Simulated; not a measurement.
Entries from a set of simulations; values are calculated unless marked as measured. Some values are withheld and marked by numbers in brackets.

```json
{"subject": "MgH2 (model cell, started as CdI2 type): phonons and vibrational spectra", "lattice_ang": [[3.0023, -0.0, 0.0], [-1.5011, 2.6001, -0.0], [0.0, -0.0, 4.3922]], "atoms": [["Mg", 1.0, 0.0, 0.0], ["H", 0.3333, 0.6667, 0.2136], ["H", 0.6667, 0.3333, 0.7864]], "method": "DFT PBEsol, scalar-relativistic, plane waves, PAW", "program": "unnamed code", "settings_of_one_run": "cutoff 420 eV, 9×9×4 k-mesh, 3×3×2 q-mesh, fixed occupations", "cost": "2 runs, 2.5 min in all on 4 threads of Arm Neoverse V2, shared host (the runs of this entry)", "notes": "The structure was built from a prototype and need not be the compound’s stable phase. The program’s warnings: phonon interpolation lacks quadrupole term. The program warns that the interpolation holds no quadrupole term, so branches close to Γ can be off in this crystal. The starting cell was built on a prototype and not taken from a measurement, so the phase need not exist. With the field response the log warns that the k mesh is coarse for the force constants too, so the frequencies may not be converged. The q mesh stands for a supercell only 8.8 Å across, so branches between the solved wavevectors are rough. These are harmonic frequencies at zero temperature: anharmonic shifts, linewidths and thermal expansion are left out.", "results": {"space_group_within_0p01_a": "P-3m1", "volume_per_atom": "11.4 Å³", "gap_on_the_k_mesh": "3.91 eV", "highest_optical_mode_at_the_zone_centre_no_lo_to_term": "[1]", "top_of_the_zone_centre_spectrum_with_the_field": "1198 cm⁻¹", "lowest_optical_zone_centre_mode": "834 cm⁻¹", "mean_high_frequency_dielectric_constant": "3.68", "mean_static_dielectric_constant": "6.96", "largest_born_charge_third_of_the_trace": "1.68 e", "lowest_mode_on_the_q_mesh_acoustic_modes_at_gamma_apart": "34.0 cm⁻¹", "highest_frequency_on_the_path_or_at_a_solved_wavevector": "1205 cm⁻¹", "zero_point_energy_per_atom": "136 meV", "heat_capacity_at_300_k": "11.1 J/(mol atoms K)", "vibrational_entropy_at_300_k": "10.9 J/(mol atoms K)", "debye_temperature_second_moment": "1536 K", "imaginary_modes_on_the_3x3x2_q_mesh": "none"}}
```

**Question.** What are the withheld values?

[1] highest optical mode at the zone centre (no LO-TO term) (MgH2 (model cell, started as CdI2 type)): 1078 cm⁻¹. Without the field, the optical modes at Γ span 834 to 1078 cm⁻¹.

[Logs are printed without paths, hosts, clocks, repeated set-up lines and the standing remarks that a program may print on its own settings, such as how far it seeks lower states.]

[Hosts, paths, dates, database ids (printed as entryN), source tags and the programs' standing remarks are cut or masked in the printed files.]
